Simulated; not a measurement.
# The 1T-PdS2 monolayer under a gate

Wanted: Fermi level and gate voltage of the 1T-PdS2 monolayer as it is charged.

Calculated with an electronic-structure code; plane-wave DFT, PBE-D3(BJ), built-in PAW.

### 1. Set-up

The cell holds 3 atoms: 2 S and 1 Pd. Cell: a = 3.550 Å, b = 3.550 Å, c = 35.378 Å, α = 90.0°, β = 90.0°, γ = 120.0°. Vacuum lies along c.

### 2. Relaxation

The starting cell is a guess, so the in-plane lattice and the atoms are relaxed first, with the slab cut off from its images along the normal.

The input, input.yaml:

```yaml
crystal:
  lattice:
    - [3.55, 0.0, 0.0]
    - [-1.775, 3.0743901834, 0.0]
    - [0.0, 0.0, 35.378263221]
  atoms:
    - { symbol: S, position: [0.6666666667, 0.3333333333, 0.4692146671] }
    - { symbol: Pd, position: [0.0, 0.0, 0.5] }
    - { symbol: S, position: [0.3333333333, 0.6666666667, 0.5307853329] }
  periodic: [true, true, false]
kpoints:
  mp_grid: { grid: [12, 12, 1] }
hamiltonian:
  xc: pbe
  dispersion: d3bj
scf:
  occupations: { method: fermi_dirac, width: 0.05 }
  convergence: { dr2_threshold: 1.0e-09 }
relax:
  f_tol: 0.004
  max_steps: 90
  cell: {}
output:
  write_potential: true
  write_density: true
  volumetric_format: npy
```

Started as:

```
$ dft run input.yaml --threads 4 --pin off --max-ram 8192MiB --backend cpu --events-out ev --progress --plain --runs-dir out
```

Numbers of over 12 decimals in the logs are rounded to 6 here.

The program printed:

```text
Warning: relax.cell: scf.convergence.dr2_threshold = 1e-9 eV is looser than the 2.02278880489e-10 eV advised for a relaxation that steers and ends on the stress (1e-10 eV for each atom of the cell: 3, times the square of relax.cell.stress_2d_tol = 0.05 N/m over 12.2 Å (the atoms' height at the walk's start and 5 Å past either face), 4.106e-2 GPa, over a crystal's default 0.05). What an SCF threshold leaves in a stress goes as its square root, and in the free energy as the threshold itself, and one threshold admits the most on a small cell: [figures from the program's tests cut] Set scf.convergence.dr2_threshold to 2.02278880489e-10 eV or tighter. [rest of the remark cut]
Engine: dft, aarch64-unknown-linux-gnu
Pseudopotentials: kind: paw
Pseudopotential: S, paw, valence charge 6, recommended cutoff 420 eV (normal), S.paw
Pseudopotential: Pd, paw, valence charge 18, recommended cutoff 420 eV (normal), Pd.paw
Functional definition: PBE
  parameter kappa = 0.804
  parameter beta = 0.066725
  exchange = pbe_x(kappa = kappa, mu = beta*pi^2/3)
  correlation = pbe_c(beta = beta)
Crystal: 3 atoms, lattice volume = 386.121 Å³
Basis set: ecut = 420 eV, 7457 PW (Γ), exchange–correlation on 48×48×480 points (8 copies of the dense FFT grid, shifted against one another)
Bands: 19, of which v1, the nominal top of the filled ones, is band 15 counted from 1 (14 counted from 0)
Symmetry: 12 space group operations
Space group: P-3m1 (ITA 164), of the structure as read, at distance tolerance 7.3e-5 Å
k-points: 19 of 144
Non-local potential: S, projectors of the file, l = 0: 2, l = 1: 2, l = 2: 2
Non-local potential: Pd, projectors of the file, l = 0: 2, l = 1: 2, l = 2: 2, l = 3: 1
PAW form: soft (Blöchl's): semilocal exchange-correlation on the pseudo side does not see the compensation charge
PAW one-centre angular grid: S, 110 points (default); XC on 64 Gauss nodes
PAW one-centre angular grid: Pd, 590 points (default); XC on 64 Gauss nodes
Initial density: superposition of atomic densities (neutral atoms: chi_scale 0, normalization atom), corrected by the library's trained network
Initial wavefunctions: pseudopotential atomic-orbital guess
Functional: x = pbe(κ = 0.804, μ = 0.219515), c = pbe(β = 0.066725)
SCF iter   1: F=—  HF=-8778.041146 eV  |F-HF|=—  |Δ(HF+E_count)|=         —  Δρ=1.90e-3  dr2=1.11e-2  ethr=1.77e-3  ⟨swp⟩=16.1  Hψ=3777  notcnv=0
preconditioner: auto → Resta (q_TF=auto, 1.782 Å⁻¹)  ε∞=1.9  [insulator: Δε(μ)=1.081 eV  Ē_g=9.473 eV  σ=0.050 eV  W_gap=1.00  n_scr=20 (ndim 8)  ℏωp=8.9 eV  f_vac=0.826  D(μ)=0.00/eV (n_scr^D=0)  ε∞_Penn≈1.9  vacuum switching on, ρ_ref=6.5e-3 e/Å³]
SCF iter   2: F=—  HF=-8778.039986 eV  |F-HF|=—  |Δ(HF+E_count)|=   1.16e-3  Δρ=1.02e-3  dr2=3.23e-3  ethr=3.71e-5  ⟨swp⟩=3.4  Hψ=1034  notcnv=0
SCF iter   3: F=—  HF=-8778.040299 eV  |F-HF|=—  |Δ(HF+E_count)|=   3.13e-4  Δρ=8.25e-4  dr2=3.67e-3  ethr=1.08e-5  ⟨swp⟩=3.6  Hψ=878  notcnv=0
SCF iter   4: F=—  HF=-8778.039772 eV  |F-HF|=—  |Δ(HF+E_count)|=   5.27e-4  Δρ=9.40e-5  dr2=4.10e-5  ethr=1.08e-5  ⟨swp⟩=2.6  Hψ=612  notcnv=0
SCF iter   5: F=—  HF=-8778.039730 eV  |F-HF|=—  |Δ(HF+E_count)|=   4.19e-5  Δρ=6.20e-5  dr2=1.30e-5  ethr=1.37e-7  ⟨swp⟩=3.2  Hψ=832  notcnv=0
SCF iter   6: F=—  HF=-8778.039727 eV  |F-HF|=—  |Δ(HF+E_count)|=   3.03e-6  Δρ=2.67e-5  dr2=1.99e-6  ethr=4.33e-8  ⟨swp⟩=2.9  Hψ=746  notcnv=0
SCF iter   7: F=—  HF=-8778.039776 eV  |F-HF|=—  |Δ(HF+E_count)|=   4.89e-5  Δρ=9.42e-6  dr2=3.49e-7  ethr=6.64e-9  ⟨swp⟩=2.6  Hψ=743  notcnv=0
SCF iter   8: F=—  HF=-8778.039776 eV  |F-HF|=—  |Δ(HF+E_count)|=   6.37e-8  Δρ=3.19e-6  dr2=2.84e-8  ethr=1.16e-9  ⟨swp⟩=3.2  Hψ=700  notcnv=0
SCF iter   9: F=-8778.039776 eV  HF=-8778.039776 eV  |F-HF|=6.62e-10  |Δ(HF+E_count)|=   3.24e-9  Δρ=2.69e-7  dr2=2.67e-10  ethr=3.33e-12  ⟨swp⟩=11.2  Hψ=3552  notcnv=0
SCF 1 converged in 9 iterations: F = -8778.039776 eV  dr2 = 2.67e-10
  greatest PAW one-centre occupation: 0.999 electrons in one spin orbital (limit 2), on the Pd atom at site 1 (counted from 0), in its partial waves of l = 0
relax step   1: F+E_penalty+E_count = -8778.03977558 eV  Δ(F+E_penalty+E_count) = +0.000e0 eV  max|allowed force component| = 1.722e0 eV/Å  Δτ_max = 0.0000 Å  P = +4.775 N/m  Ω = 386.121 Å³  fix = [c, alpha, beta]  reactions: c +0.000 N/m  (9 SCF iters, accepted)
Crystal: 3 atoms, lattice volume = 379.732 Å³
Basis set: ecut = 420 eV, 7349 PW (Γ), exchange–correlation on 48×48×480 points (8 copies of the dense FFT grid, shifted against one another)
Initial density: handed on by an earlier stage of this run
Initial wavefunctions: those handed on with the density
iter 1 solved again at ethr=1.04e-4 eV; its pass at ethr=3.10e-3 eV (dr2=3.12e-2 eV) is discarded
SCF iter   1: F=—  HF=-8778.296075 eV  |F-HF|=—  |Δ(HF+E_count)|=         —  Δρ=4.67e-3  dr2=2.93e-2  ethr=1.04e-4  ⟨swp⟩=3.2  Hψ=3256  notcnv=0
preconditioner: auto → Resta (q_TF=auto, 1.787 Å⁻¹)  ε∞=2.0  [insulator: Δε(μ)=1.248 eV  Ē_g=9.030 eV  σ=0.050 eV  W_gap=1.00  n_scr=20 (ndim 8)  ℏωp=8.9 eV  f_vac=0.818  D(μ)=0.00/eV (n_scr^D=0)  ε∞_Penn≈2.0  vacuum switching on, ρ_ref=5.9e-3 e/Å³]
SCF iter   2: F=—  HF=-8778.291413 eV  |F-HF|=—  |Δ(HF+E_count)|=   4.66e-3  Δρ=2.27e-3  dr2=7.13e-3  ethr=9.76e-5  ⟨swp⟩=1.5  Hψ=432  notcnv=0
SCF iter   3: F=—  HF=-8778.291958 eV  |F-HF|=—  |Δ(HF+E_count)|=   5.45e-4  Δρ=9.23e-4  dr2=4.56e-3  ethr=2.38e-5  ⟨swp⟩=2.9  Hψ=773  notcnv=0
SCF iter   4: F=—  HF=-8778.291265 eV  |F-HF|=—  |Δ(HF+E_count)|=   6.93e-4  Δρ=2.99e-4  dr2=2.84e-4  ethr=1.52e-5  ⟨swp⟩=2.8  Hψ=571  notcnv=0
SCF iter   5: F=—  HF=-8778.291257 eV  |F-HF|=—  |Δ(HF+E_count)|=   8.39e-6  Δρ=1.52e-4  dr2=7.25e-5  ethr=9.46e-7  ⟨swp⟩=3.1  Hψ=779  notcnv=0
SCF iter   6: F=—  HF=-8778.291126 eV  |F-HF|=—  |Δ(HF+E_count)|=   1.31e-4  Δρ=5.69e-5  dr2=8.71e-6  ethr=2.42e-7  ⟨swp⟩=2.8  Hψ=675  notcnv=0
SCF iter   7: F=—  HF=-8778.291110 eV  |F-HF|=—  |Δ(HF+E_count)|=   1.56e-5  Δρ=4.95e-6  dr2=1.37e-7  ethr=2.90e-8  ⟨swp⟩=3.1  Hψ=762  notcnv=0
SCF iter   8: F=—  HF=-8778.291162 eV  |F-HF|=—  |Δ(HF+E_count)|=   5.19e-5  Δρ=2.18e-6  dr2=1.94e-8  ethr=4.56e-10  ⟨swp⟩=3.5  Hψ=840  notcnv=0
SCF iter   9: F=—  HF=-8778.291162 eV  |F-HF|=—  |Δ(HF+E_count)|=   2.98e-9  Δρ=7.12e-7  dr2=1.22e-9  ethr=6.47e-11  ⟨swp⟩=2.8  Hψ=685  notcnv=0
SCF iter  10: F=-8778.291162 eV  HF=-8778.291162 eV  |F-HF|=8.91e-11  |Δ(HF+E_count)|=  1.96e-10  Δρ=7.23e-8  dr2=1.11e-11  ethr=3.33e-12  ⟨swp⟩=11.6  Hψ=2858  notcnv=0
SCF 2 converged in 10 iterations: F = -8778.291162 eV  dr2 = 1.11e-11
relax step   2: F+E_penalty+E_count = -8778.29116211 eV  Δ(F+E_penalty+E_count) = -2.514e-1 eV  max|allowed force component| = 3.668e-2 eV/Å  Δτ_max = 0.1601 Å  P = -0.109 N/m  Ω = 379.732 Å³  energy of the carried Pulay correction = +1.932e-4 eV  fix = [c, alpha, beta]  reactions: c -0.000 N/m  (10 SCF iters, accepted)
Crystal: 3 atoms, lattice volume = 378.378 Å³
Basis set: ecut = 420 eV, 7337 PW (Γ), exchange–correlation on 48×48×480 points (8 copies of the dense FFT grid, shifted against one another)
iter 1 solved again at ethr=8.84e-7 eV; its pass at ethr=3.10e-3 eV (dr2=2.65e-4 eV) is discarded
SCF iter   1: F=—  HF=-8778.291780 eV  |F-HF|=—  |Δ(HF+E_count)|=         —  Δρ=3.11e-4  dr2=3.22e-4  ethr=8.84e-7  ⟨swp⟩=3.7  Hψ=2940  notcnv=0
preconditioner: auto → Resta (q_TF=auto, 1.788 Å⁻¹)  ε∞=2.0  [insulator: Δε(μ)=1.236 eV  Ē_g=9.028 eV  σ=0.050 eV  W_gap=1.00  n_scr=20 (ndim 8)  ℏωp=9.0 eV  f_vac=0.818  D(μ)=0.00/eV (n_scr^D=0)  ε∞_Penn≈2.0  vacuum switching on, ρ_ref=5.9e-3 e/Å³]
SCF iter   2: F=—  HF=-8778.291790 eV  |F-HF|=—  |Δ(HF+E_count)|=   1.02e-5  Δρ=2.86e-4  dr2=3.79e-4  ethr=8.84e-7  ⟨swp⟩=2.5  Hψ=621  notcnv=0
SCF iter   3: F=—  HF=-8778.291732 eV  |F-HF|=—  |Δ(HF+E_count)|=   5.88e-5  Δρ=1.09e-4  dr2=2.11e-5  ethr=8.84e-7  ⟨swp⟩=3.4  Hψ=704  notcnv=0
SCF iter   4: F=—  HF=-8778.291625 eV  |F-HF|=—  |Δ(HF+E_count)|=   1.07e-4  Δρ=1.72e-5  dr2=7.19e-7  ethr=7.04e-8  ⟨swp⟩=2.7  Hψ=661  notcnv=0
SCF iter   5: F=—  HF=-8778.291670 eV  |F-HF|=—  |Δ(HF+E_count)|=   4.51e-5  Δρ=4.63e-6  dr2=5.80e-8  ethr=2.40e-9  ⟨swp⟩=3.6  Hψ=855  notcnv=0
SCF iter   6: F=—  HF=-8778.291670 eV  |F-HF|=—  |Δ(HF+E_count)|=   1.10e-8  Δρ=2.43e-6  dr2=1.77e-8  ethr=1.93e-10  ⟨swp⟩=2.7  Hψ=667  notcnv=0
SCF iter   7: F=-8778.291670 eV  HF=-8778.291670 eV  |F-HF|=5.75e-10  |Δ(HF+E_count)|=   3.45e-9  Δρ=4.15e-7  dr2=4.26e-10  ethr=3.33e-12  ⟨swp⟩=9.7  Hψ=3155  notcnv=0
SCF 3 converged in 7 iterations: F = -8778.291670 eV  dr2 = 4.26e-10
relax step   3: F+E_penalty+E_count = -8778.29166968 eV  Δ(F+E_penalty+E_count) = -5.076e-4 eV  max|allowed force component| = 3.381e-3 eV/Å  Δτ_max = 0.0073 Å  P = -0.076 N/m  Ω = 378.378 Å³  energy of the carried Pulay correction = +2.345e-4 eV  fix = [c, alpha, beta]  reactions: c -0.000 N/m  (7 SCF iters, accepted)
[...]
relax step   4: F+E_penalty+E_count = -8778.29171737 eV  Δ(F+E_penalty+E_count) = -4.769e-5 eV  max|allowed force component| = 3.149e-3 eV/Å  Δτ_max = 0.0013 Å  P = -0.019 N/m  Ω = 377.889 Å³  energy of the carried Pulay correction = +2.495e-4 eV  fix = [c, alpha, beta]  reactions: c -0.000 N/m  (6 SCF iters, accepted)
Initial wavefunctions: pseudopotential atomic-orbital guess (no wavefunctions were taken with the density)
iter 1 solved again at ethr=9.44e-7 eV; its pass at ethr=3.10e-3 eV (dr2=2.83e-4 eV) is discarded
SCF iter   1: F=—  HF=-8778.291563 eV  |F-HF|=—  |Δ(HF+E_count)|=         —  Δρ=1.37e-5  dr2=1.22e-7  ethr=9.44e-7  ⟨swp⟩=4.4  Hψ=4823  notcnv=0
eigensolver tolerance schedule: the retry pair's looser diagonalisation over-reported the residual by 2320.68 of it (diagonalisation noise at 2.41 of the residual, at the tolerance the schedule requests for it); recorded, not acted on — ethr = c·dr2/N_el stays at c = 1.0e-1
preconditioner: auto → Resta (q_TF=auto, 1.789 Å⁻¹)  ε∞=2.0  [insulator: Δε(μ)=1.229 eV  Ē_g=9.032 eV  σ=0.050 eV  W_gap=1.00  n_scr=20 (ndim 8)  ℏωp=9.0 eV  f_vac=0.818  D(μ)=0.00/eV (n_scr^D=0)  ε∞_Penn≈2.0  vacuum switching on, ρ_ref=5.9e-3 e/Å³]
SCF iter   2: F=—  HF=-8778.291498 eV  |F-HF|=—  |Δ(HF+E_count)|=   6.49e-5  Δρ=6.55e-6  dr2=2.59e-8  ethr=4.07e-10  ⟨swp⟩=5.3  Hψ=1271  notcnv=0
SCF iter   3: F=—  HF=-8778.291498 eV  |F-HF|=—  |Δ(HF+E_count)|=   1.93e-8  Δρ=9.56e-7  dr2=1.41e-9  ethr=8.62e-11  ⟨swp⟩=2.9  Hψ=845  notcnv=0
SCF iter   4: F=-8778.291498 eV  HF=-8778.291498 eV  |F-HF|=2.09e-10  |Δ(HF+E_count)|=  5.60e-10  Δρ=4.30e-7  dr2=5.48e-10  ethr=3.33e-12  ⟨swp⟩=17.1  Hψ=3296  notcnv=0
SCF 5 converged in 4 iterations: F = -8778.291498 eV  dr2 = 5.48e-10
relax step   5: F+E_penalty+E_count = -8778.29149774 eV  Δ(F+E_penalty+E_count) = +2.196e-4 eV  max|allowed force component| = 3.028e-3 eV/Å  Δτ_max = 0.0000 Å  P = -0.020 N/m  Ω = 377.889 Å³  fix = [c, alpha, beta]  reactions: c -0.000 N/m  stress off target by 2.00e-2 N/m on what of the cell is left free  SCF on the basis re-selected at this cell (its energy is not comparable with the rows above)  (4 SCF iters)
basis re-selected at this cell: Δ(F+E_penalty+E_count) = +2.196e-4 eV, ΔP = -0.001 N/m vs the last step (what re-selecting the basis moved, of the pressure what is left beyond the Pulay correction that the steps carried, after the strain that the cell walked since its last selection, with what the two solves' SCF thresholds leave and, on support functions, any second-order correction that the steps lacked; it is no m [...]
SCF converged after 4 iterations
Free energy (F): -8778.291498 eV
Harris-Foulkes:  -8778.291498 eV  (|F-HF|=2.09e-10)
Internal energy: -8778.291497 eV  (E = F + TS)
E sigma→0 (E₀):  -8778.291497 eV
Entropy (-TS):   -0.000001 eV (-0.000 meV/atom)
Fermi energy:    -5.666712 eV
--- Per-component energies (eV) ---
  E_band       = -764.954681
  E_kinetic    = 723.058820
  E_local      = -61983.067587  (includes V_loc(G=0)·N_el)
  E_nonlocal   = 272.186774
  E_hartree    = 30472.192036
  E_xc         = -361.906881
  E_vxc        = -385.209041  (∫ρ·V_xc dr)
  E_paw        = -4948.824183  (= ΣΔE_a)
  E_vpaw       = -336.310030  (= ΣTr[D̂ρ^β])
  E_aug_tail   = 0.000213  (compensation charges beyond the density's cutoff)
  E_ewald      = 27048.857944
  E_disp       = -0.788632  (pairwise vdW)
  E_smearing   = -0.000001  (= −TS)
  E_closure    = 0.000000  (closes the sum)
  Σ components = -8778.291498   (vs F -8778.291498, Δ=0.00e0)
--- Forces (eV/Å), atoms counted from 1 ---
  atom   1  S      0.00000000    -0.00000000     0.00302801
  atom   2  Pd     0.00000000     0.00000000     0.00000000
  atom   3  S     -0.00000000     0.00000000    -0.00302801
  max |Σ_I F_I| component: 6.94e-18 eV/Å
--- 2D stress c σ (N/m, compression-positive) ---
       -0.019950      -0.000000       0.000000
       -0.000000      -0.019950       0.000000
        0.000000       0.000000      -0.000000
  P = ½ c Tr σ = -0.0200 N/m
--- Band table (eV; the first three rows and the last of 19) ---
  k-point 0: bands = [... 11 lower, -7.3059, -6.9332, -6.2891, -6.2891, -3.7124, -3.7124, -0.6950, -0.4370]
  k-point 1: bands = [... 11 lower, -7.4726, -6.8096, -6.3864, -6.2945, -4.0846, -3.8029, -0.5365, -0.3179]
  k-point 2: bands = [... 11 lower, -7.8694, -6.6212, -6.5238, -6.3809, -4.7980, -3.9720, -0.1478, -0.0048]
  k-point 18: bands = [... 11 lower, -8.9097, -8.4610, -7.3619, -7.3619, -4.7434, -4.7434, 1.4145, 2.6502]
  the weakly bound empty levels are not read free of the cell's end (no_gap_told)
--- Relaxed structure (4 steps of the walk, 4 accepted, 1 SCFs on fresh bases) ---
  F+E_penalty+E_count = -8778.29149774 eV   max|allowed force component| = 3.028e-3 eV/Å   (the final SCF, on the basis selected at the relaxed cell)
  cell:  # Å, volume = 377.8894 Å³
    - [3.511954, 0.0, 0]
    - [-1.755977, 3.041441, 0]
    - [0, 0, 35.378263221]
  atoms:
    - { symbol: S, position: [0.666667, 0.333333, 0.464445] }
    - { symbol: Pd, position: [0, 0, 0.5] }
    - { symbol: S, position: [0.333333, 0.666667, 0.535555] }
```

Elapsed: 10 s, on 4 threads of Arm Neoverse V2, shared host; peak memory 0.67 GiB.

The steps of the relaxation:

```tsv
step	energy less that of the first step (eV)	largest force component (eV/Å)	volume (Å³)
1	0.0000	1.7217	386.12
2	-0.2514	0.0367	379.73
3	-0.2519	0.0034	378.38
4	-0.2519	0.0031	377.89
5*	-0.2517	0.0030	377.89
```

Relaxation steps marked * repeat the geometry before them on a plane-wave basis chosen anew for their cell, so energy and pressure can jump there.

Forces are held to the 12 operations that the run works with; a distortion that breaks them can't arise in this run.

```tsv
cell as run	before	after	change
a (Å)	3.550	3.512	-1.1 %
b (Å)	3.550	3.512	-1.1 %
```

The atoms that moved most (Å, along periodic axes as changes of fractional coordinates times the final cell, across vacuum about the mean position):

```tsv
atom	dx	dy	dz	length
S1	0.000	0.000	-0.169	0.169
S3	0.000	0.000	0.169	0.169
```

Final coordinates:

```xyz
3
Lattice="3.5120 0.0000 0.0000 -1.7560 3.0414 0.0000 0.0000 0.0000 35.3783" Properties=species:S:1:pos:R:3
S     1.7560    1.0138   16.4313
Pd    0.0000    0.0000   17.6891
S     0.0000    2.0276   18.9470
```

The lattice constant a goes from 3.550 to 3.512 Å.

(Continued in part 2 of 3.)

[Logs are printed without paths, hosts, clocks, repeated set-up lines and the standing remarks that a program may print on its own settings, such as how far it seeks lower states.]

[Hosts, paths, dates, database ids (printed as entryN), source tags and the programs' standing remarks are cut or masked in the printed files.]

[Maps of the electrostatic potential energy from the program leave out the sawtooth potential of an applied field or a dipole correction, so their vacuum need not be flat; planar profiles and work functions include it.]
